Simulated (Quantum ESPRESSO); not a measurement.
# Carriers in Cd2SeS (invented, CuAu-ordered zincblende type), part 5 of 7

How do electrons and holes move in Cd2SeS (invented, CuAu-ordered zincblende type)? Find the band edges, their curvature and the transport coefficients against doping.

Quantum ESPRESSO 7.5; DFT PBE, scalar-relativistic, plane waves, GBRV ultrasoft pseudopotentials.

So far, gap on the ground-state mesh (eV): step 2 (a first look on a coarse mesh) 0.798; step 3 (relaxing the structure) 0.684. The relaxed cell has a = 4.284, c = 6.058 Å (conventional setting).

### 6. Bands along a path

The levels are followed along a path through the zone.

A path through the symmetry points, for the eye.

The input, bands.in:

```
&CONTROL
  verbosity = 'high'
  calculation = 'bands'
  prefix      = 'x'
  outdir      = './tmp'
  pseudo_dir  = './pseudo'
/
&SYSTEM
  nbnd = 28
  ibrav       = 0
  nat         = 4
  ntyp        = 3
  ecutwfc     = 40.0
  ecutrho     = 240.0
  occupations = 'fixed'
/
&ELECTRONS
  diago_full_acc = .true.
  diago_thr_init = 1.0d-9
  conv_thr         = 1.0d-12
  mixing_beta      = 0.7
  electron_maxstep = 100
/
ATOMIC_SPECIES
 S      32.0600  S.upf
 Se     78.9710  Se.upf
 Cd    112.4140  Cd.upf
CELL_PARAMETERS angstrom
     4.284436359    0.000000000    0.000000000
     0.000000000    4.284436359    0.000000000
     0.000000000    0.000000000    6.058352114
ATOMIC_POSITIONS crystal
 S      0.000000000   0.000000000   0.000000000
 Se     0.500000000   0.500000000   0.500000000
 Cd     0.000000000   0.500000000   0.238028910
 Cd     0.500000000   0.000000000   0.761971090
K_POINTS crystal
 75
   0.000000000  0.000000000  0.000000000 1
   0.000000000  0.062500000  0.000000000 1
   0.000000000  0.125000000  0.000000000 1
   0.000000000  0.187500000  0.000000000 1
   0.000000000  0.250000000  0.000000000 1
   0.000000000  0.312500000  0.000000000 1
   0.000000000  0.375000000  0.000000000 1
   0.000000000  0.437500000  0.000000000 1
      [... 67 more points cut here ...]
```

Started as:

```sh
OMP_NUM_THREADS=1 mpirun -n 4 pw.x -nk 4 -in bands.in > bands.out
```

What it wrote:

```text
[banner, memory and clock lines left out]
Program PWSCF v.7.5

     Atomic positions and unit cell read from directory:
     ./tmp/x.save/

     Message from routine setup:
     using ibrav=0 with symmetry is DISCOURAGED, use correct ibrav instead

     G-vector sticks info

     bravais-lattice index     =            0
     lattice parameter (alat)  =       8.0964  a.u.
     unit-cell volume          =     750.4789 (a.u.)^3
     number of atoms/cell      =            4
     number of atomic types    =            3
     number of electrons       =        36.00
     number of Kohn-Sham states=           28
     kinetic-energy cutoff     =      40.0000  Ry
     charge density cutoff     =     240.0000  Ry
     Exchange-correlation= SLA  PW   PBE  PBE
                           (   1   4   3   4   0   0   0)

     celldm(1)=   8.096411  celldm(2)=   0.000000  celldm(3)=   0.000000
     celldm(4)=   0.000000  celldm(5)=   0.000000  celldm(6)=   0.000000

     crystal axes: (cart. coord. in units of alat)
               a(1) = (   1.000000   0.000000   0.000000 )
               a(2) = (   0.000000   1.000000   0.000000 )
               a(3) = (   0.000000   0.000000   1.414037 )

     reciprocal axes: (cart. coord. in units 2 pi/alat)
               b(1) = (  1.000000  0.000000  0.000000 )
               b(2) = (  0.000000  1.000000  0.000000 )
               b(3) = (  0.000000  0.000000  0.707195 )

     PseudoPot. # 1 for S  read from file:
     ./pseudo/S.upf
     Pseudo is Ultrasoft + core correction, Zval =  6.0
     Using radial grid of  907 points,  6 beta functions with:
                l(1) =   0
                l(2) =   0
                l(3) =   1
                l(4) =   1
                l(5) =   2
                l(6) =   2
     Q(r) pseudized with  8 coefficients,  rinner =    1.300   1.300   1.300
                                                       1.300   1.300

     PseudoPot. # 2 for Se read from file:
     ./pseudo/Se.upf
     Pseudo is Ultrasoft + core correction, Zval =  6.0
     Using radial grid of  877 points,  6 beta functions with:
                l(1) =   0
                l(2) =   0
                l(3) =   1
                l(4) =   1
                l(5) =   2
                l(6) =   2
     Q(r) pseudized with  8 coefficients,  rinner =    1.300   1.300   1.300
                                                       1.300   1.300

     PseudoPot. # 3 for Cd read from file:
     ./pseudo/Cd.upf
     Pseudo is Ultrasoft + core correction, Zval = 12.0
     Using radial grid of  889 points,  6 beta functions with:
                l(1) =   0
                l(2) =   0
                l(3) =   1
                l(4) =   1
                l(5) =   2
                l(6) =   2
     Q(r) pseudized with  6 coefficients,  rinner =    1.000   1.000   1.000
                                                       1.000   1.000

     atomic species   valence    mass     pseudopotential
     S                 6.00    32.06000     S ( 1.00)
     Se                6.00    78.97100     Se( 1.00)
     Cd               12.00   112.41400     Cd( 1.00)

      8 Sym. Ops. (no inversion) found

   Cartesian axes

     site n.     atom                  positions (alat units)
         1        S      tau(   1) = (   0.0000000   0.0000000   0.0000000  )
         2        Se     tau(   2) = (   0.5000000   0.5000000   0.7070186  )
         3        Cd     tau(   3) = (   0.0000000   0.5000000   0.3365817  )
         4        Cd     tau(   4) = (   0.5000000   0.0000000   1.0774554  )

   Crystallographic axes

     site n.     atom                  positions (cryst. coord.)
         1        S      tau(   1) = (  0.0000000  0.0000000  0.0000000  )
         2        Se     tau(   2) = (  0.5000000  0.5000000  0.5000000  )
         3        Cd     tau(   3) = (  0.0000000  0.5000000  0.2380289  )
         4        Cd     tau(   4) = (  0.5000000  0.0000000  0.7619711  )

     number of k points=    75
                       cart. coord. in units 2pi/alat
        k(    1) = (   0.0000000   0.0000000   0.0000000), wk =   0.0266667
        k(    2) = (   0.0000000   0.0625000   0.0000000), wk =   0.0266667
        k(    3) = (   0.0000000   0.1250000   0.0000000), wk =   0.0266667
        k(    4) = (   0.0000000   0.1875000   0.0000000), wk =   0.0266667
        k(    5) = (   0.0000000   0.2500000   0.0000000), wk =   0.0266667
        k(    6) = (   0.0000000   0.3125000   0.0000000), wk =   0.0266667
        [...]

                       cryst. coord.
        k(    1) = (   0.0000000   0.0000000   0.0000000), wk =   0.0266667
        k(    2) = (   0.0000000   0.0625000   0.0000000), wk =   0.0266667
        k(    3) = (   0.0000000   0.1250000   0.0000000), wk =   0.0266667
        k(    4) = (   0.0000000   0.1875000   0.0000000), wk =   0.0266667
        k(    5) = (   0.0000000   0.2500000   0.0000000), wk =   0.0266667
        k(    6) = (   0.0000000   0.3125000   0.0000000), wk =   0.0266667
        [...]

     Dense  grid:    47029 G-vectors     FFT dimensions: (  40,  40,  60)

     Smooth grid:    25739 G-vectors     FFT dimensions: (  36,  36,  48)

     Dynamical RAM for                 wfc:       1.37 MB

     Dynamical RAM for     wfc (w. buffer):       1.37 MB

     Dynamical RAM for           str. fact:       2.15 MB

     Dynamical RAM for           local pot:       0.00 MB

     Dynamical RAM for          nlocal pot:       3.52 MB

     Dynamical RAM for                qrad:       3.73 MB

     Dynamical RAM for          rho,v,vnew:       4.35 MB

     Dynamical RAM for           G-vectors:       2.89 MB

     Dynamical RAM for          h,s,v(r/c):       0.14 MB

     Dynamical RAM for          <psi|beta>:       0.03 MB

     Dynamical RAM for                 psi:       2.74 MB

     Dynamical RAM for                hpsi:       2.74 MB

     Dynamical RAM for                spsi:       2.74 MB

     Dynamical RAM for      wfcinit/wfcrot:       2.76 MB

     Dynamical RAM for           addusdens:      34.26 MB

     Check: negative core charge=   -0.000001

     The potential is recalculated from file :
     ./tmp/x.save/charge-density

     negative rho (up, down):  4.399E-02 0.000E+00
     Starting wfcs are   26 randomized atomic wfcs +    2 random wfcs

     Band Structure Calculation
     Davidson diagonalization with overlap

     Computing kpt #:     1  of    19 on this pool

     Computing kpt #:     2  of    19 on this pool

     Computing kpt #:     3  of    19 on this pool

     Computing kpt #:     4  of    19 on this pool

     Computing kpt #:     5  of    19 on this pool

     Computing kpt #:     6  of    19 on this pool

     Computing kpt #:     7  of    19 on this pool

     Computing kpt #:     8  of    19 on this pool

     Computing kpt #:     9  of    19 on this pool

     Computing kpt #:    10  of    19 on this pool

     Computing kpt #:    11  of    19 on this pool

     Computing kpt #:    12  of    19 on this pool

     Computing kpt #:    13  of    19 on this pool

     Computing kpt #:    14  of    19 on this pool

     Computing kpt #:    15  of    19 on this pool

     Computing kpt #:    16  of    19 on this pool

     Computing kpt #:    17  of    19 on this pool

     Computing kpt #:    18  of    19 on this pool

     Computing kpt #:    19  of    19 on this pool

     ethr =  1.00E-09,  avg # of iterations = 39.7

     End of band structure calculation

          k = 0.0000 0.0000 0.0000 (  3227 PWs)   bands (ev):

    -7.3580  -6.8794  -2.7985  -2.7985  -2.7961  -2.6133  -2.5344  -2.5344
    -2.4331  -2.4323  -2.3675  -2.0698   1.0501   3.1116   3.1116   4.8514
     4.8978   4.8978   5.5820   8.2950   8.8284  11.0774  11.0774  11.0833
    13.7883  14.9845  14.9845  15.1386

          k = 0.0000 0.0625 0.0000 (  3229 PWs)   bands (ev):

    -7.3490  -6.8794  -2.7962  -2.7918  -2.7914  -2.6135  -2.5372  -2.5346
    -2.4330  -2.4323  -2.3698  -2.0594   1.0557   3.0390   3.1320   4.5939
     4.8100   4.8889   5.8679   8.3813   8.8982  11.0055  11.1009  11.1408
    13.7163  14.7904  14.8530  15.2992

          k = 0.0000 0.1250 0.0000 (  3195 PWs)   bands (ev):

    -7.3227  -6.8799  -2.7891  -2.7796  -2.7697  -2.6166  -2.5456  -2.5309
    -2.4349  -2.4303  -2.3763  -2.0326   1.0704   2.8571   3.1920   4.0889
     4.6870   4.8619   6.3248   8.5518   9.1494  10.8407  11.1698  11.2935
    13.5416  14.3808  14.5041  15.3668

          k = 0.0000 0.1875 0.0000 (  3192 PWs)   bands (ev):

    -7.2815  -6.8822  -2.7778  -2.7619  -2.7314  -2.6254  -2.5590  -2.5176
    -2.4379  -2.4267  -2.3858  -2.0016   1.0881   2.6454   3.2877   3.5674
     4.4882   4.8154   6.7833   8.6988   9.5706  10.6807  11.2788  11.4784
    13.3502  13.9282  14.0525  14.9547

     [... levels at further points cut ...]
          k = 0.5000 0.5000 0.3536 (  3208 PWs)   bands (ev):

    -6.9103  -6.8512  -2.6394  -2.6157  -2.6157  -2.5721  -2.4621  -2.4621
    -2.4234  -2.4234  -1.9705  -1.9290   1.1205   1.1205   2.7308   2.8252
     2.8252   2.8890   9.8105   9.8105  10.1442  10.2365  11.5196  11.6671
    12.7184  12.7184  15.2532  15.2532

     XML data file, pseudopotentials, collected wavefunctions
```

Run time: 49 s. Hardware: 4 MPI ranks of Arm Neoverse N1, shared host; peak memory 0.09 GiB; 3.3 min of CPU time.

The electronic bands at the labelled points (eV, zero at the Fermi or highest occupied level of the dense run; v1 is the highest filled band, c1 the lowest empty one):

| point | v4 | v3 | v2 | v1 | c1 | c2 | c3 | c4 |
| --- | --- | --- | --- | --- | --- | --- | --- | --- |
| Γ | -1.79 | -0.05 | 0.00 | 0.00 | 0.68 | 3.40 | 3.93 | 6.18 |
| halfway | -1.83 | -1.49 | -0.67 | -0.15 | 2.33 | 3.92 | 5.09 | 5.71 |
| X | -1.94 | -1.90 | -1.00 | -0.48 | 3.71 | 3.84 | 5.71 | 6.08 |
| halfway | -1.87 | -1.79 | -1.65 | -1.32 | 3.92 | 4.21 | 4.51 | 4.51 |
| M | -1.91 | -1.74 | -1.74 | -1.60 | 3.18 | 3.58 | 3.94 | 3.94 |
| halfway | -2.12 | -2.01 | -0.98 | -0.95 | 3.21 | 4.47 | 4.93 | 5.35 |
| Γ | -1.79 | -0.05 | 0.00 | 0.00 | 0.68 | 3.40 | 3.93 | 6.18 |
| halfway | -1.59 | -1.16 | -0.29 | -0.29 | 1.91 | 3.58 | 3.98 | 5.51 |
| Z | -1.23 | -1.23 | -0.72 | -0.72 | 3.22 | 3.26 | 4.43 | 4.56 |
| halfway | -1.11 | -1.02 | -0.83 | -0.59 | 3.02 | 3.17 | 5.56 | 5.86 |
| R | -0.99 | -0.76 | -0.70 | -0.46 | 2.46 | 2.66 | 6.56 | 6.57 |
| halfway | -2.02 | -1.69 | -1.19 | -1.13 | 3.78 | 4.03 | 5.57 | 5.67 |
| A | -2.17 | -2.07 | -2.07 | -2.01 | 4.91 | 4.91 | 5.25 | 5.34 |
| halfway | -2.08 | -1.77 | -0.80 | -0.69 | 3.78 | 3.81 | 5.79 | 6.08 |
| Z | -1.23 | -1.23 | -0.72 | -0.72 | 3.22 | 3.26 | 4.43 | 4.56 |
| jump to X | -1.94 | -1.90 | -1.00 | -0.48 | 3.71 | 3.84 | 5.71 | 6.08 |
| halfway | -1.31 | -1.27 | -1.00 | -0.47 | 3.06 | 3.23 | 6.04 | 6.20 |
| R | -0.99 | -0.76 | -0.70 | -0.46 | 2.46 | 2.66 | 6.56 | 6.57 |
| jump to M | -1.91 | -1.74 | -1.74 | -1.60 | 3.18 | 3.58 | 3.94 | 3.94 |
| halfway | -2.04 | -1.91 | -1.91 | -1.81 | 3.95 | 4.19 | 4.38 | 4.38 |
| A | -2.17 | -2.07 | -2.07 | -2.01 | 4.91 | 4.91 | 5.25 | 5.34 |

The electronic bands as a text plot (rows in eV, shown from -4.3 to 3.9 only):

```
    3.8 | +++  +  +++++       +             +      ++   ++   ++
    3.4 |+    +      ++++    +++++++++     +        ++++ +   +
    3.1 |    +      ++   +        +++++   +               +
    2.7 |                 ++     +    +++++                ++
    2.4 |   +                           +                   +
    2.1 |                   +   +
    1.7 |  +
    1.4 | +
    1.0 |+                   + +
    0.7 |                     +
    0.3 |
    0.0 |****                ***
   -0.3 |*** ***            ** **      **               *****
   -0.7 | * *   *         **     **********        *****    *
   -1.0 |     ** *       *  *   *   *********     *  ********
   -1.4 |  ***  ****   **        ****     **     *  ****  *
   -1.7 |**** * *******   ** *****         **** *  **   **   **
   -2.0 | *   ****  *********     *         ********    *    ****
   -2.4 |  ***           *         *         ** ***   **
   -2.7 |    *                    * **               ***
   -3.1 |     *         *        *   *              *
   -3.4 |      ****    *        *     *           **    **
   -3.8 |******   **************      **   ********      **  ****
   -4.1 |                              ******             ***
         Γ     X     M        Γ   Z      R     A       Z|X R|M  A
```

The path shows a direct gap of 0.68 eV (valence top at Γ, conduction bottom at Γ).

[end of part 5 of 7]

[Launcher and loader lines and one remark on files are left out of these logs.]

[Logs are printed without paths, hosts, clocks, repeated set-up lines and the standing remarks that a program may print on its own settings, such as how far it seeks lower states.]

[Hosts, paths, dates, database ids (printed as entryN), source tags and the programs' standing remarks are cut or masked in the printed files.]
